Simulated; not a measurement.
## GeCl2 (model cell, started as fluorite), mode at q = (0, 0.25, 0.25) of 78.6i cm⁻¹, pattern of space group no. 51: energy from the parent against largest atomic shift, fitted and tested on a withheld row

System: GeCl2 (model cell, started as fluorite), mode at q = (0, 0.25, 0.25) of 78.6i cm⁻¹, pattern of space group no. 51, 4 Ge and 8 Cl in the cell. Cell as run: a = 4.589, b = 4.589, c = 12.980 Å, angles 90.0, 90.0, 90.0°, 12 atoms. From the study “What GeCl2 (model cell, started as fluorite) distorts into”.

Method: DFT PBEsol, scalar-relativistic, plane waves, PAW. Settings shared by all rows: cutoff 420 eV. Each path keeps the symmetry of its pattern, so a lower phase may lie along a pattern not tried. The starting cell was built on a prototype and not taken from a measurement, so the phase need not exist.

The table, with one value held back:

| largest atomic shift (Å) | energy from the parent (meV/atom) |
| --- | --- |
| 0 | 0.00 |
| 0.04 | -0.33 |
| 0.08 | -1.22 |
| 0.14 | -2.88 |
| 0.22 | ? |
| 0.32 | 10.04 |

**Question.** Fit the rows given and predict the energy from the parent at largest atomic shift = 0.22 Å.

**Law.** Measured from the parent, where it is zero, the energy is expanded in even powers of the amplitude, as for a mode whose two signs are alike. In symbols, E = c2 u² + c4 u⁴ + c6 u⁶, with energy from the parent in meV/atom.

**Fit.** Least squares on 4 rows gives c2 = -212.191, c4 = 3400.02 and c6 = -3616.72.

| largest atomic shift (Å) | computed | fit | computed − fit |
| --- | --- | --- | --- |
| 0.04 | -0.33 | -0.331 | 0.001 |
| 0.08 | -1.22 | -1.220 | 0.000 |
| 0.14 | -2.88 | -2.880 | 0.000 |
| 0.32 | 10.04 | 10.040 | 0.000 |

The quadratic term is negative, so the parent is unstable along this mode; the fit's minimum lies at u = 0.181 Å, 3.43 meV/atom down.

**Prediction.** At largest atomic shift = 0.22 Å the law predicts -2.715 meV/atom. The computed value is -2.73 meV/atom, 0.015 below the prediction (0.5 % of it). The row lies between fitted rows, so this is an interpolation.

Measured cost of this study's runs, whether or not they are used above (PBEsol, GeCl2, cutoff 420 eV), all on 4 threads of Arm Neoverse V2, shared host:

| run | atoms | k-mesh | q-mesh | runs | wall time |
| --- | --- | --- | --- | --- | --- |
| SCF | 3 | 6×6×6 | – | 1 | 0.42 s |
| cell relaxation | 3 | 6×6×6 | – | 1 | 1.5 s |
| cell relaxation | 3 | 8×8×8 | – | 1 | 1.3 s |
| SCF | 3 | 8×8×8 | – | 1 | 0.59 s |
| DFPT phonons and Raman tensors | 3 | 8×8×8 | – | 1 | 85 s |
| DFPT phonons | 3 | 8×8×8 | 4×4×4 | 1 | 2.1 min |
| SCF | 12 | 6×6×2 | – | 21 | 3.4 to 8.7 s each |
| cell relaxation | 12 | 6×6×2 | – | 2 | 55 s to 3.8 min each |

[Hosts, paths, dates, database ids (printed as entryN), source tags and the programs' standing remarks are cut or masked in the printed files.]
